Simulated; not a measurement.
# CO on Ti(0001): change of the work function, part 2 of 6

Wanted: Δφ(θ) for CO/Ti(0001), starting from the bridge site.

Plane-wave DFT, PBE, built-in PAW.

So far, work function, upper face (eV): step 2 (the clean slab) 4.37.

### Step 3. The covered slab, k-mesh 4×4×1, coverage 0.111 ML

System of this step: CO/Ti(0001). The cell holds 38 atoms: 36 Ti, 1 C and 1 O. Its edges and angles: a = 8.850 Å, b = 8.850 Å, c = 27.924 Å, α = 90.0°, β = 90.0°, γ = 60.0°. Vacuum lies along c.

The clean slab as it ended is repeated in the plane and the adsorbate is set on one face; the cell's size fixes the coverage, and the k-mesh shrinks with it to keep the sampling density about even. Adsorbate and upper layers relax, since the dipole depends on the height.

Contents of input.yaml:

```yaml
crystal:
  lattice:
    - [8.8500000001, 0.0, 0.0]
    - [4.425, 7.6643248235, 0.0]
    - [0.0, 0.0, 27.9235530882]
  atoms:
    - { symbol: Ti, position: [0.2222222222, 0.2222222222, 0.3223085533] }
    - { symbol: Ti, position: [0.0, 0.0, 0.4061911449] }
    - { symbol: Ti, position: [0.2222222222, 0.2222222222, 0.4925090933] }
    - { symbol: Ti, position: [0.0, 0.0, 0.5701738109] }
    - { symbol: Ti, position: [0.2222222222, 0.5555555556, 0.3223085533] }
    - { symbol: Ti, position: [0.0, 0.3333333333, 0.4061911449] }
    - { symbol: Ti, position: [0.2222222222, 0.5555555556, 0.4925090933] }
    - { symbol: Ti, position: [0.0, 0.3333333333, 0.5701738109] }
    - { symbol: Ti, position: [0.2222222222, 0.8888888889, 0.3223085533] }
    - { symbol: Ti, position: [0.0, 0.6666666667, 0.4061911449] }
    - { symbol: Ti, position: [0.2222222222, 0.8888888889, 0.4925090933] }
    - { symbol: Ti, position: [0.0, 0.6666666667, 0.5701738109] }
    - { symbol: Ti, position: [0.5555555556, 0.2222222222, 0.3223085533] }
    - { symbol: Ti, position: [0.3333333333, 0.0, 0.4061911449] }
    - { symbol: Ti, position: [0.5555555556, 0.2222222222, 0.4925090933] }
    - { symbol: Ti, position: [0.3333333333, 0.0, 0.5701738109] }
    - { symbol: Ti, position: [0.5555555556, 0.5555555556, 0.3223085533] }
    - { symbol: Ti, position: [0.3333333333, 0.3333333333, 0.4061911449] }
    - { symbol: Ti, position: [0.5555555556, 0.5555555556, 0.4925090933] }
    - { symbol: Ti, position: [0.3333333333, 0.3333333333, 0.5701738109] }
    - { symbol: Ti, position: [0.5555555556, 0.8888888889, 0.3223085533] }
    - { symbol: Ti, position: [0.3333333333, 0.6666666667, 0.4061911449] }
    - { symbol: Ti, position: [0.5555555556, 0.8888888889, 0.4925090933] }
    - { symbol: Ti, position: [0.3333333333, 0.6666666667, 0.5701738109] }
    - { symbol: Ti, position: [0.8888888889, 0.2222222222, 0.3223085533] }
    - { symbol: Ti, position: [0.6666666667, 0.0, 0.4061911449] }
    - { symbol: Ti, position: [0.8888888889, 0.2222222222, 0.4925090933] }
    - { symbol: Ti, position: [0.6666666667, 0.0, 0.5701738109] }
    - { symbol: Ti, position: [0.8888888889, 0.5555555556, 0.3223085533] }
    - { symbol: Ti, position: [0.6666666667, 0.3333333333, 0.4061911449] }
    - { symbol: Ti, position: [0.8888888889, 0.5555555556, 0.4925090933] }
    - { symbol: Ti, position: [0.6666666667, 0.3333333333, 0.5701738109] }
    - { symbol: Ti, position: [0.8888888889, 0.8888888889, 0.3223085533] }
    - { symbol: Ti, position: [0.6666666667, 0.6666666667, 0.4061911449] }
    - { symbol: Ti, position: [0.8888888889, 0.8888888889, 0.4925090933] }
    - { symbol: Ti, position: [0.6666666667, 0.6666666667, 0.5701738109] }
    - { symbol: C, position: [0.1666666667, 0.0, 0.6361494553] }
    - { symbol: O, position: [0.1666666667, 0.0, 0.6776914467] }
kpoints:
  mp_grid: { grid: [4, 4, 1] }
hamiltonian:
  xc: pbe
scf:
  occupations: { method: fermi_dirac, width: 0.1 }
  convergence: { dr2_threshold: 1.0e-08 }
efield:
  axis: 3
  dipole_correction: true
  ramp_position: 0.97
  ramp_width: 0.06
relax:
  f_tol: 0.02
  max_steps: 60
  constraints:
    - { sites: [0, 1, 4, 5, 8, 9, 12, 13, 16, 17, 20, 21, 24, 25, 28, 29, 32, 33] }
output:
  bader: true
  write_potential: true
  write_density: true
  volumetric_format: npy
```

Run with:

```
> dft run input.yaml --threads 4 --pin off --max-ram 12288MiB --backend cpu --events-out ev --progress --plain --runs-dir out
```

Numbers of over 12 decimals in the logs are rounded to 6 here.

What it wrote:

```text
[...]
Crystal: 38 atoms, lattice volume = 1894.034 Å³
Basis set: ecut = 420 eV, 37107 PW (Γ), exchange–correlation on 120×120×384 points (8 copies of the dense FFT grid, shifted against one another)
Bands: 266, of which v1, the nominal top of the filled ones, is band 221 counted from 1 (220 counted from 0)
Symmetry: 2 space group operations
[...]
k-points: 7 of 16 (time reversal used)
[...]
SCF iter   1: F=—  HF=-90790.067287 eV  |F-HF|=—  |Δ(HF+E_count)|=         —  Δρ=6.46e-3  dr2=5.66e0  ethr=1.77e-3  p=-0.138 e·Å  D=-1.32e-2 V/Å  ΔV_dip=0.37 eV  dr2_dipole=1.24e0  V_vac-E_F(+/−)=4.46/4.10 eV  ⟨swp⟩=10.7  Hψ=9444  notcnv=0
[...]
SCF iter  10: F=-90789.976278 eV  HF=-90789.976278 eV  |F-HF|=3.55e-8  |Δ(HF+E_count)|=   3.40e-7  Δρ=4.82e-7  dr2=7.25e-9  ethr=2.26e-12  p=-0.085 e·Å  D=-8.11e-3 V/Å  ΔV_dip=0.23 eV  dr2_dipole=1.68e-10  V_vac-E_F(+/−)=4.65/4.42 eV  ⟨swp⟩=19.6  Hψ=18901  notcnv=0
SCF 1 converged in 10 iterations: F = -90789.976278 eV  dr2 = 7.25e-9
  Residual-converged pass: ⟨swp⟩=1.1  Hψ=1891  notcnv=0  max |occ|·‖R‖ = 7.0e-9 eV (tolerance 1.0e-8 eV)  dr2=7.25e-9  dr2_onsite=2.80e-10  max |Δocc| = 3.9e-12
[...]
relax step   1: F+E_penalty+E_count = -90789.97627808 eV  Δ(F+E_penalty+E_count) = +0.000e0 eV  max|allowed force component| = 1.861e0 eV/Å  Δτ_max = 0.0000 Å  (10 SCF iters, accepted)
[...]
SCF iter  11: F=-90790.022127 eV  HF=-90790.022127 eV  |F-HF|=1.38e-8  |Δ(HF+E_count)|=   4.52e-8  Δρ=2.23e-7  dr2=1.97e-9  ethr=2.26e-12  p=-0.141 e·Å  D=-1.35e-2 V/Å  ΔV_dip=0.38 eV  dr2_dipole=9.29e-11  V_vac-E_F(+/−)=4.80/4.42 eV  ⟨swp⟩=11.3  Hψ=11136  notcnv=0
SCF 2 converged in 11 iterations: F = -90790.022127 eV  dr2 = 1.97e-9
relax step   2: F+E_penalty+E_count = -90790.02212656 eV  Δ(F+E_penalty+E_count) = -4.585e-2 eV  max|allowed force component| = 2.161e0 eV/Å  Δτ_max = 0.1911 Å  (11 SCF iters, accepted)
SCF iter   1: F=—  HF=-90790.188173 eV  |F-HF|=—  |Δ(HF+E_count)|=         —  Δρ=4.52e-3  dr2=1.00e0  ethr=3.03e-3  p=-0.141 e·Å  D=-1.35e-2 V/Å  ΔV_dip=0.38 eV  dr2_dipole=2.52e-1  V_vac-E_F(+/−)=4.80/4.42 eV  ⟨swp⟩=3.4  Hψ=3373  notcnv=0
[...]
SCF iter  10: F=-90790.134424 eV  HF=-90790.134424 eV  |F-HF|=2.32e-8  |Δ(HF+E_count)|=   9.44e-9  Δρ=3.55e-7  dr2=5.93e-9  ethr=2.26e-12  p=-0.142 e·Å  D=-1.35e-2 V/Å  ΔV_dip=0.38 eV  dr2_dipole=1.85e-10  V_vac-E_F(+/−)=4.80/4.42 eV  ⟨swp⟩=13.6  Hψ=14999  notcnv=0
SCF 3 converged in 10 iterations: F = -90790.134424 eV  dr2 = 5.93e-9
[...]
relax step   3: F+E_penalty+E_count = -90790.13442427 eV  Δ(F+E_penalty+E_count) = -1.123e-1 eV  max|allowed force component| = 1.666e0 eV/Å  Δτ_max = 0.1944 Å  (10 SCF iters, accepted)
[...]
relax step   4: F+E_penalty+E_count = -90790.21523649 eV  Δ(F+E_penalty+E_count) = -8.081e-2 eV  max|allowed force component| = 2.280e-1 eV/Å  Δτ_max = 0.2000 Å  (10 SCF iters, accepted)
[...]
relax step   5: F+E_penalty+E_count = -90790.29875665 eV  Δ(F+E_penalty+E_count) = -8.352e-2 eV  max|allowed force component| = 5.213e-1 eV/Å  Δτ_max = 0.1951 Å  (10 SCF iters, accepted)
[...]
relax step   6: F+E_penalty+E_count = -90790.35582282 eV  Δ(F+E_penalty+E_count) = -5.707e-2 eV  max|allowed force component| = 2.925e-1 eV/Å  Δτ_max = 0.1931 Å  (10 SCF iters, accepted)
[...]
relax step   7: F+E_penalty+E_count = -90790.37931302 eV  Δ(F+E_penalty+E_count) = -2.349e-2 eV  max|allowed force component| = 3.541e-2 eV/Å  Δτ_max = 0.1939 Å  (10 SCF iters, accepted)
[...]
relax step   8: F+E_penalty+E_count = -90790.38075473 eV  Δ(F+E_penalty+E_count) = -1.442e-3 eV  max|allowed force component| = 2.737e-2 eV/Å  Δτ_max = 0.0565 Å  (9 SCF iters, accepted)
SCF iter   1: F=—  HF=-90790.383298 eV  |F-HF|=—  |Δ(HF+E_count)|=         —  Δρ=8.16e-4  dr2=1.02e-1  ethr=5.15e-5  p=-0.136 e·Å  D=-1.30e-2 V/Å  ΔV_dip=0.36 eV  dr2_dipole=1.91e-2  V_vac-E_F(+/−)=4.78/4.42 eV  ⟨swp⟩=2.4  Hψ=3100  notcnv=0
[...]
SCF iter   9: F=-90790.381538 eV  HF=-90790.381538 eV  |F-HF|=1.37e-8  |Δ(HF+E_count)|=   2.98e-8  Δρ=2.48e-7  dr2=2.10e-9  ethr=2.26e-12  p=-0.136 e·Å  D=-1.30e-2 V/Å  ΔV_dip=0.36 eV  dr2_dipole=3.81e-11  V_vac-E_F(+/−)=4.78/4.42 eV  ⟨swp⟩=12.6  Hψ=14063  notcnv=0
SCF 9 converged in 9 iterations: F = -90790.381538 eV  dr2 = 2.10e-9
relax step   9: F+E_penalty+E_count = -90790.38153848 eV  Δ(F+E_penalty+E_count) = -7.837e-4 eV  max|allowed force component| = 2.363e-3 eV/Å  Δτ_max = 0.0160 Å  (9 SCF iters, accepted)
NSCF: frozen V_eff on 7 k-points
[...]
WARN: The output density's exchange-correlation potential varies sharply where the density is thin. Do not read a vacuum level from v_tot or v_xc, or from such a field of the output density. On a cell that repeats whose density bears no net charge and no dipole along the vacuum's axis use v_es (v_loc + v_h of the components); under efield.dipole_correction with no amplitude use v_es + v_field, which holds any externa [...]
SCF converged after 9 iterations
Free energy (F): -90790.381538 eV
[...]
Internal energy: -90788.159487 eV  (E = F + TS)
E sigma→0 (E₀):  -90789.270513 eV
Entropy (-TS):   -2.222052 eV (-58.475 meV/atom)
Fermi energy:    1.557612 eV
Dipole field:    D = -0.013006 V/Å  (p = -0.136131 e·Å, saw-weighted, corrected)
Work function:   Φ+ = 4.7837 eV   Φ− = 4.4205 eV
[...]
--- Forces (eV/Å), atoms counted from 1 ---
  atom   1  Ti    -0.00320735    -0.00288155     0.61104969
  atom   2  Ti    -0.08949753     0.05260578    -0.60377194
  atom   3  Ti     0.00075081    -0.00182100     0.00045746
  atom   4  Ti    -0.00040955    -0.00080683    -0.00159808
  atom   5  Ti    -0.00010610     0.00466404     0.61136170
  atom   6  Ti     0.00000000    -0.06555211    -0.57552552
  atom   7  Ti    -0.00092432    -0.00002364    -0.00009453
  atom   8  Ti    -0.00000000     0.00011404    -0.00236300
  atom   9  Ti    -0.00000000     0.00069630     0.52389257
  atom  10  Ti     0.05792146     0.03319438    -0.57357454
  atom  11  Ti    -0.00000000     0.00001907     0.00182213
  atom  12  Ti     0.00000981    -0.00063318    -0.00054210
  atom  13  Ti    -0.00000000     0.00073040     0.61394189
  atom  14  Ti     0.08949753     0.05260578    -0.60377194
  atom  15  Ti    -0.00000000     0.00073168     0.00055281
  atom  16  Ti     0.00040955    -0.00080683    -0.00159808
  atom  17  Ti     0.00010610     0.00466404     0.61136170
  atom  18  Ti    -0.00798515     0.00583500    -0.61023125
  atom  19  Ti     0.00092432    -0.00002364    -0.00009453
  atom  20  Ti    -0.00059432    -0.00024168    -0.00090249
  atom  21  Ti    -0.00490913    -0.00201612     0.61132313
  atom  22  Ti     0.00000000    -0.10153118    -0.60632320
  atom  23  Ti    -0.00019026     0.00028266    -0.00050776
  atom  24  Ti     0.00000000    -0.00141215    -0.00104307
  atom  25  Ti     0.00320735    -0.00288155     0.61104969
  atom  26  Ti     0.00000000    -0.01054014    -0.61235310
  atom  27  Ti    -0.00075081    -0.00182100     0.00045746
  atom  28  Ti    -0.00000000     0.00099595    -0.00107312
  atom  29  Ti    -0.00000000     0.00116196     0.57165204
  atom  30  Ti     0.00798515     0.00583500    -0.61023125
  atom  31  Ti    -0.00000000     0.00018766     0.00023600
  atom  32  Ti     0.00059432    -0.00024168    -0.00090249
  atom  33  Ti     0.00490913    -0.00201612     0.61132313
  atom  34  Ti    -0.05792146     0.03319438    -0.57357454
  atom  35  Ti     0.00019026     0.00028266    -0.00050776
  atom  36  Ti    -0.00000981    -0.00063318    -0.00054210
  atom  37  C      0.00000000    -0.00063421     0.00106089
  atom  38  O      0.00000000    -0.00128242    -0.00042195
  max |Σ_I F_I| component: 6.04e-6 eV/Å
--- Band table (eV; the first three rows and the last of 7) ---
  k-point 0: bands = [... 217 lower, 1.5597, 1.5685, 1.5691, 1.5949, 1.5949, 1.6019, 1.6220, 1.6578, ... 41 higher]
  k-point 1: bands = [... 217 lower, 1.4946, 1.5072, 1.5267, 1.5434, 1.5455, 1.6046, 1.6241, 1.6289, ... 41 higher]
  k-point 2: bands = [... 217 lower, 1.4542, 1.4851, 1.5360, 1.5544, 1.5755, 1.5906, 1.6069, 1.6941, ... 41 higher]
  k-point 6: bands = [... 217 lower, 1.4362, 1.5002, 1.5204, 1.5597, 1.5664, 1.5945, 1.6125, 1.6344, ... 41 higher]
--- Relaxed structure (9 steps of the walk, 9 accepted, 0 SCFs on fresh bases) ---
  F+E_penalty+E_count = -90790.38153848 eV   max|allowed force component| = 2.363e-3 eV/Å
  atoms:
    - { symbol: Ti, position: [0.222222, 0.222222, 0.3223085533] }
    - { symbol: Ti, position: [1.6666674619361812e-11, 0.0, 0.4061911449] }
    - { symbol: Ti, position: [0.219731, 0.223450, 0.492751] }
    - { symbol: Ti, position: [0.00971101, -0.00451225, 0.569521] }
    - { symbol: Ti, position: [0.222222, 0.5555555556, 0.3223085533] }
    - { symbol: Ti, position: [1.666666804567285e-11, 0.333333, 0.4061911449] }
    - { symbol: Ti, position: [0.220173, 0.557213, 0.492758] }
    - { symbol: Ti, position: [-0.00292467, 0.339183, 0.571073] }
    - { symbol: Ti, position: [0.222222, 0.888889, 0.3223085533] }
    - { symbol: Ti, position: [-3.333328058019447e-11, 0.6666666667, 0.4061911449] }
    - { symbol: Ti, position: [0.222164, 0.889005, 0.488979] }
    - { symbol: Ti, position: [-0.00288644, 0.664183, 0.570942] }
    - { symbol: Ti, position: [0.555556, 0.2222222222, 0.3223085533] }
    - { symbol: Ti, position: [0.333333, 0, 0.4061911449] }
    - { symbol: Ti, position: [0.555576, 0.222181, 0.492209] }
    - { symbol: Ti, position: [0.328135, -0.00451225, 0.569521] }
    - { symbol: Ti, position: [0.555556, 0.555556, 0.3223085533] }
    - { symbol: Ti, position: [0.333333, 0.333333, 0.4061911449] }
    - { symbol: Ti, position: [0.555947, 0.557213, 0.492758] }
    - { symbol: Ti, position: [0.334852, 0.332829, 0.569982] }
    - { symbol: Ti, position: [0.555556, 0.888889, 0.3223085533] }
    - { symbol: Ti, position: [0.333333, 0.6666666667, 0.4061911449] }
    - { symbol: Ti, position: [0.556258, 0.887138, 0.492761] }
    - { symbol: Ti, position: [0.328124, 0.677086, 0.569628] }
    - { symbol: Ti, position: [0.888889, 0.2222222222, 0.3223085533] }
    - { symbol: Ti, position: [0.666667, 0, 0.4061911449] }
    - { symbol: Ti, position: [0.890152, 0.223450, 0.492751] }
    - { symbol: Ti, position: [0.665765, 0.00180354, 0.570092] }
    - { symbol: Ti, position: [0.888889, 0.5555555556, 0.3223085533] }
    - { symbol: Ti, position: [0.666667, 0.333333, 0.4061911449] }
    - { symbol: Ti, position: [0.888850, 0.555634, 0.491376] }
    - { symbol: Ti, position: [0.665653, 0.332829, 0.569982] }
    - { symbol: Ti, position: [0.888889, 0.8888888889, 0.3223085533] }
    - { symbol: Ti, position: [0.666667, 0.6666666667, 0.4061911449] }
    - { symbol: Ti, position: [0.889937, 0.887138, 0.492761] }
    - { symbol: Ti, position: [0.672036, 0.664183, 0.570942] }
    - { symbol: C, position: [0.221791, -0.110249, 0.625922] }
    - { symbol: O, position: [0.221723, -0.110113, 0.668740] }
--- Bader charges: 38 sites ---
  site symbol  charge [e]  shift [e] shared [e]
     0     Ti     -0.0536     0.0000    -0.0536
     1     Ti      0.0671     0.0000     0.0671
     2     Ti      0.1461     0.0000     0.1461
     3     Ti      0.2043     0.0001     0.2043
     4     Ti     -0.0536     0.0000    -0.0536
     5     Ti      0.0376     0.0000     0.0376
     6     Ti      0.1461     0.0000     0.1461
     7     Ti     -0.1151     0.0000    -0.1259
     8     Ti     -0.0622     0.0000    -0.0622
     9     Ti      0.0389     0.0000     0.0389
    10     Ti      0.0819     0.0000     0.0819
    11     Ti     -0.1179     0.0000    -0.1283
    12     Ti     -0.0564     0.0000    -0.0564
    13     Ti      0.0670     0.0000     0.0670
    14     Ti      0.1548     0.0000     0.1548
    15     Ti      0.2043     0.0001     0.2043
    16     Ti     -0.0536     0.0000    -0.0536
    17     Ti      0.0370     0.0000     0.0370
    18     Ti      0.1461     0.0000     0.1461
    19     Ti     -0.1745     0.0000    -0.1745
    20     Ti     -0.0536     0.0000    -0.0536
    21     Ti      0.0660     0.0000     0.0660
    22     Ti      0.1463     0.0000     0.1463
    23     Ti      0.2047     0.0001     0.2047
    24     Ti     -0.0536     0.0000    -0.0536
    25     Ti      0.0332     0.0000     0.0332
    26     Ti      0.1461     0.0000     0.1461
    27     Ti     -0.1741     0.0000    -0.1741
    28     Ti     -0.0553     0.0000    -0.0553
    29     Ti      0.0369     0.0000     0.0369
    30     Ti      0.2113     0.0000     0.2011
    31     Ti     -0.1745     0.0000    -0.1745
    32     Ti     -0.0536     0.0000    -0.0536
    33     Ti      0.0392     0.0000     0.0392
    34     Ti      0.1463     0.0000     0.1463
    35     Ti     -0.1179     0.0000    -0.1283
    36      C      0.1185     0.0036     0.1185
    37      O     -1.0684     0.0040    -1.0684
  maxima off the nuclei: 1, with 0.0418 electrons
  on the straight line to a nucleus their density falls by 5.0e-4 of itself; PAW files or a low cutoff
  can make one that falls by little (a run on other files and one at a higher cutoff tell): if they did, read the shared
  charge, to which what the maxima have on the atom's side is counted
  estimated error of the sums over rays = 6.4e-4 e
```

Wall time 32 min (4 threads of Arm Neoverse V1, shared host); peak memory 9.1 GiB.

This run has no spin polarisation, although Ti can carry a moment.

The steps of the relaxation:

```csv
step,energy less that of the first step (eV),largest force component (eV/Å)
1,0.0000,1.8610
2,-0.0458,2.1613
3,-0.1581,1.6657
4,-0.2390,0.2280
5,-0.3225,0.5213
6,-0.3795,0.2925
7,-0.4030,0.0354
8,-0.4045,0.0274
9,-0.4053,0.0024
```

Forces are held to the 2 operations that the run works with; a distortion that breaks them can't arise in this run.

The atoms that moved most (Å):

| atom | dx | dy | dz | length |
| --- | --- | --- | --- | --- |
| C37 | 0.000 | -0.845 | -0.286 | 0.892 |
| O38 | 0.000 | -0.844 | -0.250 | 0.880 |
| Ti11 | 0.000 | 0.001 | -0.099 | 0.099 |
| Ti24 | 0.000 | 0.080 | -0.015 | 0.081 |
| Ti16 | -0.066 | -0.035 | -0.018 | 0.077 |
| Ti4 | 0.066 | -0.035 | -0.018 | 0.077 |
| Ti8 | 0.000 | 0.045 | 0.025 | 0.051 |
| Ti36 | 0.037 | -0.019 | 0.021 | 0.046 |

The relaxed structure:

```
Ti C O
1.0
     8.85000    0.00000    0.00000
     4.42500    7.66432    0.00000
     0.00000    0.00000   27.92355
Ti C O
36 1 1
Direct
  0.22222 0.22222 0.32231
  0.00000 0.00000 0.40619
  0.21973 0.22345 0.49275
  0.00971 0.99549 0.56952
  0.22222 0.55556 0.32231
  0.00000 0.33333 0.40619
  0.22017 0.55721 0.49276
  0.99708 0.33918 0.57107
  0.22222 0.88889 0.32231
  0.00000 0.66667 0.40619
  0.22216 0.88901 0.48898
  0.99711 0.66418 0.57094
  0.55556 0.22222 0.32231
  0.33333 0.00000 0.40619
  0.55558 0.22218 0.49221
  0.32813 0.99549 0.56952
  0.55556 0.55556 0.32231
  0.33333 0.33333 0.40619
  0.55595 0.55721 0.49276
  0.33485 0.33283 0.56998
  0.55556 0.88889 0.32231
  0.33333 0.66667 0.40619
  0.55626 0.88714 0.49276
  0.32812 0.67709 0.56963
  0.88889 0.22222 0.32231
  0.66667 0.00000 0.40619
  0.89015 0.22345 0.49275
  0.66576 0.00180 0.57009
  0.88889 0.55556 0.32231
  0.66667 0.33333 0.40619
  0.88885 0.55563 0.49138
  0.66565 0.33283 0.56998
  0.88889 0.88889 0.32231
  0.66667 0.66667 0.40619
  0.88994 0.88714 0.49276
  0.67204 0.66418 0.57094
  0.22179 0.88975 0.62592
  0.22172 0.88989 0.66874
```

Numbers from this step:

```
energy at zero smearing        : -90789.2705 eV
work function, upper face      : 4.784 eV
work function, lower face      : 4.420 eV
dipole along the normal        : -0.1361 e·Å
step between the vacuum levels : 0.3632 eV
```

Running mean over 2.342 Å of the planar mean; the ramp of the sawtooth is left out. The electron's electrostatic potential energy less the Fermi level by z:

z (Å), electron's electrostatic potential energy less the Fermi level (eV) and a bar from the least value:
```
      3.5       4.42 #############################
      4.0       4.42 #############################
      4.5       4.41 #############################
      5.0       4.40 #############################
      5.5       4.36 #############################
      6.0       4.24 #############################
      6.5       3.88 ############################
      7.0       2.90 #########################
      7.5       0.38 ###################
      8.0      -3.14 ###########
      8.5      -5.86 ####
      9.0      -6.74 ##
      9.5      -6.71 ##
     10.0      -6.59 ##
     10.5      -6.56 ###
     11.0      -6.58 ##
     11.5      -6.57 ##
     12.0      -6.42 ###
     12.5      -6.31 ###
     13.0      -6.36 ###
     13.5      -6.58 ##
     14.0      -6.91 ##
     14.5      -7.46 
     15.0      -7.59 
     15.5      -7.25 #
     16.0      -6.86 ##
     16.5      -5.88 ####
     17.0      -3.10 ###########
     17.5       0.17 ###################
     18.0       2.28 ########################
     18.5       3.31 ##########################
     19.0       3.95 ############################
     19.5       4.29 #############################
     20.0       4.59 ##############################
     20.5       4.75 ##############################
     21.0       4.78 ##############################
     21.5       4.78 ##############################
     22.0       4.78 ##############################
     22.5       4.78 ##############################
     23.0       4.78 ##############################
     23.5       4.78 ##############################
     24.0       4.78 ##############################
     24.5       4.78 ##############################
```

The relaxation took 9 steps and lowered the energy by 0.41 eV; the largest force on the free atoms ends at 0.0024 eV/Å.

The covered face has 4.78 eV, +0.41 eV against the clean one; the bare back face has moved by -0.00 eV, a measure of how thin the slab is.

[end of part 2 of 6]

[Logs are printed without paths, hosts, clocks, repeated set-up lines and the standing remarks that a program may print on its own settings, such as how far it seeks lower states.]

[Hosts, paths, dates, database ids (printed as entryN), source tags and the programs' standing remarks are cut or masked in the printed files.]

[Maps of the electrostatic potential energy from the program leave out the sawtooth potential of an applied field or a dipole correction, so their vacuum need not be flat; planar profiles and work functions include it.]
